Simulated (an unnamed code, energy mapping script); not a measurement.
# TiBr2 monolayer: energy mapping under PBE+U (2.55 eV), part 2 of 3

Wanted: the magnetic order of TiBr2 monolayer, its couplings and an estimate of its ordering temperature, by PBE+U (2.55 eV).

PBE with U = 2.55 eV on Ti d, ortho-atomic projectors; plane waves, U on orthogonalised atomic orbitals unless named otherwise, collinear spin, no spin–orbit coupling.

So far. Step 4 (Run 1 (parallel; cell A, 6 atoms)): The run ends ferromagnetic.

## 5. Compensated +− start in cell A (6 atoms)

This order reverses 4 of the 6 neighbours at 3.63 Å, 4 of the 6 neighbours at 6.29 Å and 0 of the 6 neighbours at 7.26 Å, counted for an average magnetic atom.

input.yaml reads:

```yaml
crystal:
  lattice:
    - [3.62899989, 0.0, 0.0]
    - [-3.62899989, 6.28561219, 0.0]
    - [0.0, 0.0, 18.246]
  atoms:
    - { symbol: Ti, position: [0.0, 0.0, 0.5], spin: 1.0 }
    - { symbol: Ti, position: [0.0, 0.5, 0.5], spin: -1.0 }
    - { symbol: Br, position: [0.666666667, 0.166666666, 0.588951] }
    - { symbol: Br, position: [0.666666667, 0.666666667, 0.588951] }
    - { symbol: Br, position: [0.333333333, 0.333333334, 0.411049] }
    - { symbol: Br, position: [0.333333333, 0.833333333, 0.411049] }
magnetization:
  spin_polarized: true
kpoints:
  mp_grid: { grid: [12, 6, 1] }
hamiltonian:
  xc: pbe
  hubbard:
    sites:
      - { species: Ti, l: d, u_eff: 2.55 }
      - { site: 0, l: d, u_eff: 2.55, starting_ns: [{ spin: up, occupation_matrix: ti1_major }, { spin: down, occupation_matrix: ti1_minor }] }
      - { site: 1, l: d, u_eff: 2.55, starting_ns: [{ spin: up, occupation_matrix: ti1_minor }, { spin: down, occupation_matrix: ti1_major }] }
    projectors: ortho-atomic
    occupation_matrices:
      ti1_major:
        matrix:
          - [0.086, 0.0, 0.0, 0.0, 0.0]
          - [0.0, 0.509, 0.0, 0.0, 0.395]
          - [0.0, 0.0, 0.509, 0.395, 0.0]
          - [0.0, 0.0, 0.395, 0.635, 0.0]
          - [0.0, 0.395, 0.0, 0.0, 0.635]
      ti1_minor:
        matrix:
          - [0.044, 0.0, 0.0, 0.0, 0.0]
          - [0.0, 0.115, 0.0, 0.0, -0.051]
          - [0.0, 0.0, 0.115, -0.051, 0.0]
          - [0.0, 0.0, -0.051, 0.071, 0.0]
          - [0.0, -0.051, 0.0, 0.0, 0.071]
scf:
  occupations: { method: fermi_dirac, width: 0.07 }
output:
  eigenvalues: true
  write_density: true
  write_potential: true
  elf: true
  volumetric_format: npy
```

The run is started by

```
> dft run input.yaml --threads 4 --pin off --max-ram 8192MiB --backend cpu --events-out ev --progress --plain --runs-dir out
```

Numbers of over 12 decimals in the logs are rounded to 6 here.

The log of the run:

```text
[...]
Crystal: 6 atoms, lattice volume = 416.200 Å³
Basis set: ecut = 420 eV, 8077 PW (Γ)
Bands: 33, of which v1, the nominal top of the filled ones, is band 26 counted from 1 (25 counted from 0)
Symmetry: 4 space group operations
[...]
k-points: 25 of 72
[...]
Starting moments: Σ|m| = 2 μB on 2 of 6 sites
Starting magnetic order: antiferromagnet; a translation exchanges its spin sublattices: spin-degenerate at every k-point
[...]
SCF iter   1: F=—  HF=-16135.038277 eV  |F-HF|=—  |Δ(HF+E_count)|=         —  Δρ=1.93e-2 (↑1.93e-2 ↓1.93e-2)  dr2=2.06e0  dr2_m=9.25e-1  M=0.000 μB ∫|m|=3.727 μB  β_m=1.00  ethr=3.10e-3  ⟨swp⟩=9.4  Hψ=4356  notcnv=0
[...]
SCF iter  19: F=-16135.784042 eV  HF=-16135.784042 eV  |F-HF|=1.56e-8  |Δ(HF+E_count)|=   1.80e-7  Δρ=1.41e-6 (↑1.41e-6 ↓1.41e-6)  dr2=7.91e-9  dr2_m=3.85e-9  M=0.000 μB ∫|m|=3.963 μB  ethr=9.36e-11  ⟨swp⟩=1.7  Hψ=2573  notcnv=0
SCF 1 converged in 19 iterations: F = -16135.784042 eV  dr2 = 7.91e-9
[...]
SCF converged after 19 iterations
Magnetization: 0.0000 μB (26.0000 up, 26.0000 down)
Absolute magnetization: 3.9528 μB (∫|ρ↑−ρ↓|, with the PAW one-centre terms)
[...]
Per-site moments (μB) at R_I (Å): [(1.529442, 1.093242), (-1.529442, 1.093242), (-0.00366611, 1.093242), (0.00366611, 1.093242), (0.00366611, 1.093242), (-0.00366611, 1.093242)]
Free energy (F): -16135.784042 eV
[...]
Internal energy: -16135.784041 eV  (E = F + TS)
E sigma→0 (E₀):  -16135.784041 eV
Entropy (-TS):   -0.000001 eV (-0.000 meV/atom)
Fermi energy:    0.149779 eV
[...]
--- Specified on-site occupations, and those of the state reported ---
  electrons in the specified blocks: 5.5800 specified, 5.5848 found
[...]
--- Band table (eV; the first three rows and the last of 50) ---
  k-point 0 ↑: bands = [... 22 lower, -2.6820, -2.6656, -1.4383, -1.0096, 1.0382, 1.6949, 2.4038, 2.6565, ... 3 higher]
  k-point 1 ↑: bands = [... 22 lower, -3.0422, -2.7919, -1.3955, -0.9578, 1.0871, 1.6837, 2.4011, 2.4993, ... 3 higher]
  k-point 2 ↑: bands = [... 22 lower, -3.5368, -3.0354, -1.3534, -0.8688, 1.1792, 1.6597, 2.3409, 2.3986, ... 3 higher]
  k-point 24 ↓: bands = [... 22 lower, -4.1003, -4.0677, -0.9368, -0.8651, 1.8234, 2.3817, 2.3883, 2.7414, ... 3 higher]
Occupation matrices written to <dir>
```

Elapsed: 19 s, on 4 threads of Arm Neoverse V1, shared host; peak memory 1.4 GiB; 70 s of CPU time.

Spin moment in the sphere by atom:

```
atom  spin moment in the sphere (μB)
 Ti1                            1.53
 Ti2                           -1.53
 Br3                            0.00
 Br4                            0.00
 Br5                            0.00
 Br6                            0.00
```

The run ends antiferromagnetic, 65.06 meV a magnetic atom below the parallel order of its cell.

Spin density in the cb plane at fractional x = 0.000, with atoms of Ti within 0.2 Å of it.

Ten even steps from '0' (-1.2 e/Å³) to '9' (1.2 e/Å³), each cell a mean:
```
55555555555555555555579655555555555555555555
55555555555555555555566555555555555555555555
55555555555555555555555555555555555555555555
55555555555555555555555555555555555555555555
55555555555555555555444445555555555555555555
55555555555555555554444445555555555555555555
55555555555555555554433444555555555555555555
55555555555555555554421445555555555555555555
55555555555555555555410345555555555555555555
55555555555555555554432344555555555555555555
55555555555555555554444444555555555555555555
55555555555555555554444445555555555555555555
55555555555555555555555555555555555555555555
55555555555555555555555555555555555555555555
55555555555555555555555555555555555555555555
55555555555555555555577555555555555555555555
55555555555555555555589645555555555555555555
```
Columns run along c (18.2 Å), rows up along b (7.3 Å). Atoms in or near the plane, at fractional coordinates: Ti at (0.50, 0.00), Ti at (0.50, 0.50).

ELF in the cb plane at fractional x = 0.000, with atoms of Ti within 0.2 Å of it. It is the smooth field of the valence electrons, not physical close to the nuclei.

Ten even steps from '0' (0.00) to '9' (0.81), each cell a mean:
```
00000000000000000000464710000000000000000000
00000000000000012442255413431000000000000000
00000000000000146886311157875200000000000000
00000000000001368998521379997410000000000000
00000000000001368998521479997410000000000000
00000000000000146887311258875210000000000000
00000000000000012442256313431000000000000000
00000000000000000000564610000000000000000000
00000000000000000000441610000000000000000000
00000000000000001120376611210000000000000000
00000000000000024664233236653100000000000000
00000000000000258998411269987310000000000000
00000000000001369999621489998520000000000000
00000000000000258998411369987410000000000000
00000000000000124664223236753100000000000000
00000000000000001221377511210000000000000000
00000000000000000000541610000000000000000000
```
Columns run along c (18.2 Å), rows up along b (7.3 Å). Atoms in or near the plane, at fractional coordinates: Ti at (0.50, 0.00), Ti at (0.50, 0.50).

## 6. Order 3: parallel, cell B of 9 atoms

The parallel order again, as the reference for this cell.

input.yaml reads:

```yaml
crystal:
  lattice:
    - [3.62899989, 0.0, 0.0]
    - [-5.443499835, 9.428418285, 0.0]
    - [0.0, 0.0, 18.246]
  atoms:
    - { symbol: Ti, position: [0.0, 0.0, 0.5], spin: 1.0 }
    - { symbol: Ti, position: [0.0, 0.333333333, 0.5], spin: 1.0 }
    - { symbol: Ti, position: [0.0, 0.666666667, 0.5], spin: 1.0 }
    - { symbol: Br, position: [0.666666667, 0.111111111, 0.588951] }
    - { symbol: Br, position: [0.666666667, 0.444444444, 0.588951] }
    - { symbol: Br, position: [0.666666667, 0.777777778, 0.588951] }
    - { symbol: Br, position: [0.333333333, 0.222222222, 0.411049] }
    - { symbol: Br, position: [0.333333333, 0.555555556, 0.411049] }
    - { symbol: Br, position: [0.333333333, 0.888888889, 0.411049] }
magnetization:
  spin_polarized: true
kpoints:
  mp_grid: { grid: [12, 4, 1] }
hamiltonian:
  xc: pbe
  hubbard:
    sites:
      - { species: Ti, l: d, u_eff: 2.55 }
      - { site: 0, l: d, u_eff: 2.55, starting_ns: [{ spin: up, occupation_matrix: ti1_major }, { spin: down, occupation_matrix: ti1_minor }] }
      - { site: 1, l: d, u_eff: 2.55, starting_ns: [{ spin: up, occupation_matrix: ti1_major }, { spin: down, occupation_matrix: ti1_minor }] }
      - { site: 2, l: d, u_eff: 2.55, starting_ns: [{ spin: up, occupation_matrix: ti1_major }, { spin: down, occupation_matrix: ti1_minor }] }
    projectors: ortho-atomic
    occupation_matrices:
      ti1_major:
        matrix:
          - [0.086, 0.0, 0.0, 0.0, 0.0]
          - [0.0, 0.509, 0.0, 0.0, 0.395]
          - [0.0, 0.0, 0.509, 0.395, 0.0]
          - [0.0, 0.0, 0.395, 0.635, 0.0]
          - [0.0, 0.395, 0.0, 0.0, 0.635]
      ti1_minor:
        matrix:
          - [0.044, 0.0, 0.0, 0.0, 0.0]
          - [0.0, 0.115, 0.0, 0.0, -0.051]
          - [0.0, 0.0, 0.115, -0.051, 0.0]
          - [0.0, 0.0, -0.051, 0.071, 0.0]
          - [0.0, -0.051, 0.0, 0.0, 0.071]
scf:
  occupations: { method: fermi_dirac, width: 0.07 }
output:
  eigenvalues: true
```

The log of the run:

```text
[...]
Crystal: 9 atoms, lattice volume = 624.300 Å³
Basis set: ecut = 420 eV, 12153 PW (Γ)
Bands: 50, of which v1, the nominal top of the filled ones, is band 39 counted from 1 (38 counted from 0)
Symmetry: 12 space group operations
[...]
k-points: 17 of 48
[...]
Starting moments: Σ|m| = 3 μB on 3 of 9 sites
[...]
k-point 1 ↑: bands = [... 35 lower, -2.8411, -1.6641, -1.4992, -1.4192, -1.3374, -0.7954, -0.4128, 1.0400, ... 7 higher]
  k-point 2 ↑: bands = [... 35 lower, -3.1637, -1.6845, -1.4148, -1.4148, -1.0649, -1.0649, -0.3557, 1.1644, ... 7 higher]
  k-point 16 ↓: bands = [... 35 lower, -3.7841, 1.6427, 1.6427, 2.4103, 2.8613, 3.0766, 3.2706, 3.2706, ... 7 higher]
Occupation matrices written to <dir>
[key lines of the parts left out:]
SCF converged after 12 iterations
Magnetization: 6.0000 μB (42.0000 up, 36.0000 down)
Free energy (F): -24203.480905 eV
Fermi energy:    0.354009 eV
```

Run time: 36 s. Hardware: 4 threads; peak memory 1.8 GiB; 2 min of CPU time.

The run ends ferromagnetic. For each magnetic atom its energy differs from the parallel run of the first cell by 0.00 meV, an error that one common reference would have brought in.

## 7. Uncompensated ++− start in cell B (9 atoms)

This order reverses 2.67 of the 6 neighbours at 3.63 Å, 4 of the 6 neighbours at 6.29 Å and 2.67 of the 6 neighbours at 7.26 Å, counted for an average magnetic atom.

Changes to input.yaml since step 6:

```diff
@@ -8,3 +8,3 @@
     - { symbol: Ti, position: [0.0, 0.333333333, 0.5], spin: 1.0 }
-    - { symbol: Ti, position: [0.0, 0.666666667, 0.5], spin: 1.0 }
+    - { symbol: Ti, position: [0.0, 0.666666667, 0.5], spin: -1.0 }
     - { symbol: Br, position: [0.666666667, 0.111111111, 0.588951] }
@@ -26,3 +26,3 @@
       - { site: 1, l: d, u_eff: 2.55, starting_ns: [{ spin: up, occupation_matrix: ti1_major }, { spin: down, occupation_matrix: ti1_minor }] }
-      - { site: 2, l: d, u_eff: 2.55, starting_ns: [{ spin: up, occupation_matrix: ti1_major }, { spin: down, occupation_matrix: ti1_minor }] }
+      - { site: 2, l: d, u_eff: 2.55, starting_ns: [{ spin: up, occupation_matrix: ti1_minor }, { spin: down, occupation_matrix: ti1_major }] }
     projectors: ortho-atomic
```

The log of the run:

```text
[...]
Crystal: 9 atoms, lattice volume = 624.300 Å³
Basis set: ecut = 420 eV, 12153 PW (Γ)
Bands: 50, of which v1, the nominal top of the filled ones, is band 39 counted from 1 (38 counted from 0)
Symmetry: 4 space group operations
[...]
k-points: 17 of 48
[...]
Starting moments: Σ|m| = 3 μB on 3 of 9 sites
[...]
k-point 1 ↑: bands = [... 35 lower, -2.8026, -1.4976, -1.3944, -1.1507, -0.6060, 1.0903, 1.4255, 1.6564, ... 7 higher]
  k-point 2 ↑: bands = [... 35 lower, -3.0057, -1.4943, -1.3517, -1.0839, -0.6375, 1.1432, 1.3643, 1.6569, ... 7 higher]
  k-point 16 ↓: bands = [... 35 lower, -3.8145, -1.1756, -0.9623, 1.6138, 2.0931, 2.1676, 2.5208, 2.7670, ... 7 higher]
Occupation matrices written to <dir>
[key lines of the parts left out:]
SCF converged after 20 iterations
Magnetization: 2.0000 μB (40.0000 up, 38.0000 down)
Free energy (F): -24203.611451 eV
Fermi energy:    0.265547 eV
```

Run time: 45 s. Hardware: 4 threads; peak memory 1.8 GiB.

The run ends ferrimagnetic, 43.52 meV a magnetic atom below the parallel order of its cell.

## 8. Order 5: parallel, cell C of 9 atoms

The parallel order again, as the reference for this cell.

This run holds the same structure in another cell (a 3.629 → 6.286 Å, γ 120.0 → 30.0°).

input.yaml reads:

```yaml
crystal:
  lattice:
    - [0.0, 6.28561219, 0.0]
    - [-5.443499835, 9.428418285, 0.0]
    - [0.0, 0.0, 18.246]
  atoms:
    - { symbol: Ti, position: [0.0, 0.0, 0.5], spin: 1.0 }
    - { symbol: Ti, position: [0.0, 0.333333333, 0.5], spin: 1.0 }
    - { symbol: Ti, position: [0.0, 0.666666667, 0.5], spin: 1.0 }
    - { symbol: Br, position: [0.666666667, 0.666666666, 0.588951] }
    - { symbol: Br, position: [0.666666667, 0.0, 0.588951] }
    - { symbol: Br, position: [0.666666667, 0.333333333, 0.588951] }
    - { symbol: Br, position: [0.333333333, 0.0, 0.411049] }
    - { symbol: Br, position: [0.333333333, 0.333333334, 0.411049] }
    - { symbol: Br, position: [0.333333333, 0.666666667, 0.411049] }
magnetization:
  spin_polarized: true
kpoints:
  mp_grid: { grid: [11, 11, 1] }
hamiltonian:
  xc: pbe
  hubbard:
    sites:
      - { species: Ti, l: d, u_eff: 2.55 }
      - { site: 0, l: d, u_eff: 2.55, starting_ns: [{ spin: up, occupation_matrix: ti1_major }, { spin: down, occupation_matrix: ti1_minor }] }
      - { site: 1, l: d, u_eff: 2.55, starting_ns: [{ spin: up, occupation_matrix: ti1_major }, { spin: down, occupation_matrix: ti1_minor }] }
      - { site: 2, l: d, u_eff: 2.55, starting_ns: [{ spin: up, occupation_matrix: ti1_major }, { spin: down, occupation_matrix: ti1_minor }] }
    projectors: ortho-atomic
    occupation_matrices:
      ti1_major:
        matrix:
          - [0.086, 0.0, 0.0, 0.0, 0.0]
          - [0.0, 0.509, 0.0, 0.0, 0.395]
          - [0.0, 0.0, 0.509, 0.395, 0.0]
          - [0.0, 0.0, 0.395, 0.635, 0.0]
          - [0.0, 0.395, 0.0, 0.0, 0.635]
      ti1_minor:
        matrix:
          - [0.044, 0.0, 0.0, 0.0, 0.0]
          - [0.0, 0.115, 0.0, 0.0, -0.051]
          - [0.0, 0.0, 0.115, -0.051, 0.0]
          - [0.0, 0.0, -0.051, 0.071, 0.0]
          - [0.0, -0.051, 0.0, 0.0, 0.071]
scf:
  occupations: { method: fermi_dirac, width: 0.07 }
output:
  eigenvalues: true
```

The log of the run:

```text
[...]
Crystal: 9 atoms, lattice volume = 624.300 Å³
Basis set: ecut = 420 eV, 12241 PW (Γ)
Bands: 50, of which v1, the nominal top of the filled ones, is band 39 counted from 1 (38 counted from 0)
Symmetry: 36 space group operations
[...]
k-points: 16 of 121
[...]
Starting moments: Σ|m| = 3 μB on 3 of 9 sites
[...]
k-point 1 ↑: bands = [... 35 lower, -2.7504, -1.4398, -1.4220, -0.8220, -0.7844, -0.6496, -0.6128, 1.0112, ... 7 higher]
  k-point 2 ↑: bands = [... 35 lower, -2.9343, -1.3532, -1.3199, -1.0051, -0.8603, -0.6629, -0.5255, 1.0662, ... 7 higher]
  k-point 15 ↓: bands = [... 35 lower, -3.3834, 1.6181, 1.7426, 1.7426, 2.9811, 2.9811, 3.1680, 3.2012, ... 7 higher]
Occupation matrices written to <dir>
[key lines of the parts left out:]
SCF converged after 12 iterations
Magnetization: 6.0000 μB (42.0000 up, 36.0000 down)
Free energy (F): -24203.480936 eV
Fermi energy:    0.354013 eV
```

Wall time 35 s (4 threads); peak memory 1.9 GiB; 2 min of CPU time.

The run ends ferromagnetic. For each magnetic atom its energy differs from the parallel run of the first cell by -0.01 meV, an error that one common reference would have brought in.

## 9. Run 6 (uncompensated ++−; cell C, 9 atoms)

This order reverses 4 of the 6 neighbours at 3.63 Å, 0 of the 6 neighbours at 6.29 Å and 4 of the 6 neighbours at 7.26 Å, counted for an average magnetic atom.

Changes to input.yaml since step 8:

```diff
@@ -8,3 +8,3 @@
     - { symbol: Ti, position: [0.0, 0.333333333, 0.5], spin: 1.0 }
-    - { symbol: Ti, position: [0.0, 0.666666667, 0.5], spin: 1.0 }
+    - { symbol: Ti, position: [0.0, 0.666666667, 0.5], spin: -1.0 }
     - { symbol: Br, position: [0.666666667, 0.666666666, 0.588951] }
@@ -26,3 +26,3 @@
       - { site: 1, l: d, u_eff: 2.55, starting_ns: [{ spin: up, occupation_matrix: ti1_major }, { spin: down, occupation_matrix: ti1_minor }] }
-      - { site: 2, l: d, u_eff: 2.55, starting_ns: [{ spin: up, occupation_matrix: ti1_major }, { spin: down, occupation_matrix: ti1_minor }] }
+      - { site: 2, l: d, u_eff: 2.55, starting_ns: [{ spin: up, occupation_matrix: ti1_minor }, { spin: down, occupation_matrix: ti1_major }] }
     projectors: ortho-atomic
```

The log of the run:

```text
[...]
Crystal: 9 atoms, lattice volume = 624.300 Å³
Basis set: ecut = 420 eV, 12241 PW (Γ)
Bands: 50, of which v1, the nominal top of the filled ones, is band 39 counted from 1 (38 counted from 0)
Symmetry: 12 space group operations
[...]
k-points: 16 of 121
[...]
Starting moments: Σ|m| = 3 μB on 3 of 9 sites
[...]
k-point 1 ↑: bands = [... 35 lower, -2.7305, -1.2247, -1.2206, -0.7501, -0.7154, 1.1478, 1.6509, 2.3360, ... 7 higher]
  k-point 2 ↑: bands = [... 35 lower, -2.8797, -1.1967, -1.1815, -0.8334, -0.7073, 1.1972, 1.5869, 2.3200, ... 7 higher]
  k-point 15 ↓: bands = [... 35 lower, -3.4301, -1.2143, -1.1329, 1.1337, 2.1073, 2.1552, 2.5048, 2.5135, ... 7 higher]
Occupation matrices written to <dir>
[key lines of the parts left out:]
SCF converged after 13 iterations
Magnetization: 2.0000 μB (40.0000 up, 38.0000 down)
Free energy (F): -24203.642964 eV
Fermi energy:    0.271460 eV
```

Elapsed: 38 s, on 4 threads; peak memory 2 GiB.

The run ends ferrimagnetic, 54.01 meV a magnetic atom below the parallel order of its cell.

## 10. Parallel start in cell D (12 atoms)

A new cell needs its own zero of energy.

input.yaml reads:

```yaml
crystal:
  lattice:
    - [0.0, 6.28561219, 0.0]
    - [-7.25799978, 12.57122438, 0.0]
    - [0.0, 0.0, 18.246]
  atoms:
    - { symbol: Ti, position: [0.0, 0.0, 0.5], spin: 1.0 }
    - { symbol: Ti, position: [0.0, 0.25, 0.5], spin: 1.0 }
    - { symbol: Ti, position: [0.0, 0.5, 0.5], spin: 1.0 }
    - { symbol: Ti, position: [0.0, 0.75, 0.5], spin: 1.0 }
    - { symbol: Br, position: [0.666666667, 0.75, 0.588951] }
    - { symbol: Br, position: [0.666666667, 0.0, 0.588951] }
    - { symbol: Br, position: [0.666666667, 0.25, 0.588951] }
    - { symbol: Br, position: [0.666666667, 0.5, 0.588951] }
    - { symbol: Br, position: [0.333333333, 0.0, 0.411049] }
    - { symbol: Br, position: [0.333333333, 0.25, 0.411049] }
    - { symbol: Br, position: [0.333333333, 0.5, 0.411049] }
    - { symbol: Br, position: [0.333333333, 0.75, 0.411049] }
magnetization:
  spin_polarized: true
kpoints:
  mp_grid: { grid: [12, 6, 1] }
hamiltonian:
  xc: pbe
  hubbard:
    sites:
      - { species: Ti, l: d, u_eff: 2.55 }
      - { site: 0, l: d, u_eff: 2.55, starting_ns: [{ spin: up, occupation_matrix: ti1_major }, { spin: down, occupation_matrix: ti1_minor }] }
      - { site: 1, l: d, u_eff: 2.55, starting_ns: [{ spin: up, occupation_matrix: ti1_major }, { spin: down, occupation_matrix: ti1_minor }] }
      - { site: 2, l: d, u_eff: 2.55, starting_ns: [{ spin: up, occupation_matrix: ti1_major }, { spin: down, occupation_matrix: ti1_minor }] }
      - { site: 3, l: d, u_eff: 2.55, starting_ns: [{ spin: up, occupation_matrix: ti1_major }, { spin: down, occupation_matrix: ti1_minor }] }
    projectors: ortho-atomic
    occupation_matrices:
      ti1_major:
        matrix:
          - [0.086, 0.0, 0.0, 0.0, 0.0]
          - [0.0, 0.509, 0.0, 0.0, 0.395]
          - [0.0, 0.0, 0.509, 0.395, 0.0]
          - [0.0, 0.0, 0.395, 0.635, 0.0]
          - [0.0, 0.395, 0.0, 0.0, 0.635]
      ti1_minor:
        matrix:
          - [0.044, 0.0, 0.0, 0.0, 0.0]
          - [0.0, 0.115, 0.0, 0.0, -0.051]
          - [0.0, 0.0, 0.115, -0.051, 0.0]
          - [0.0, 0.0, -0.051, 0.071, 0.0]
          - [0.0, -0.051, 0.0, 0.0, 0.071]
scf:
  occupations: { method: fermi_dirac, width: 0.07 }
output:
  eigenvalues: true
```

The log of the run:

```text
[...]
Crystal: 12 atoms, lattice volume = 832.400 Å³
Basis set: ecut = 420 eV, 16257 PW (Γ)
Bands: 66, of which v1, the nominal top of the filled ones, is band 52 counted from 1 (51 counted from 0)
Symmetry: 16 space group operations
[...]
k-points: 28 of 72
[...]
Starting moments: Σ|m| = 4 μB on 4 of 12 sites
[...]
k-point 1 ↑: bands = [... 48 lower, -1.5058, -1.4107, -1.3847, -0.9989, -0.8364, -0.8138, -0.6475, -0.3849, ... 10 higher]
  k-point 2 ↑: bands = [... 48 lower, -1.2810, -1.2462, -1.1741, -1.0794, -0.9843, -0.7011, -0.7011, -0.4659, ... 10 higher]
  k-point 27 ↓: bands = [... 48 lower, 2.0205, 2.0205, 2.0205, 2.0205, 2.8060, 2.8060, 2.8060, 2.8060, ... 10 higher]
Occupation matrices written to <dir>
[key lines of the parts left out:]
SCF converged after 12 iterations
Magnetization: 8.0000 μB (56.0000 up, 48.0000 down)
Free energy (F): -32271.307903 eV
Fermi energy:    0.354016 eV
```

It took 82 s on 4 threads; peak memory 3.8 GiB.

The run ends ferromagnetic. For each magnetic atom its energy differs from the parallel run of the first cell by -0.01 meV, an error that one common reference would have brought in.

[end of part 2 of 3]

[Logs and program files are shortened in this print: banners, set-up blocks, solver, clock and traceback lines can be left out without a mark of their own.]

[Logs are printed without paths, hosts, clocks, repeated set-up lines and the standing remarks that a program may print on its own settings, such as how far it seeks lower states.]

[Hosts, paths, dates, database ids (printed as entryN), source tags and the programs' standing remarks are cut or masked in the printed files.]

[Where a cell is said to come from a database of computed structures, the database is the Materials Project.]
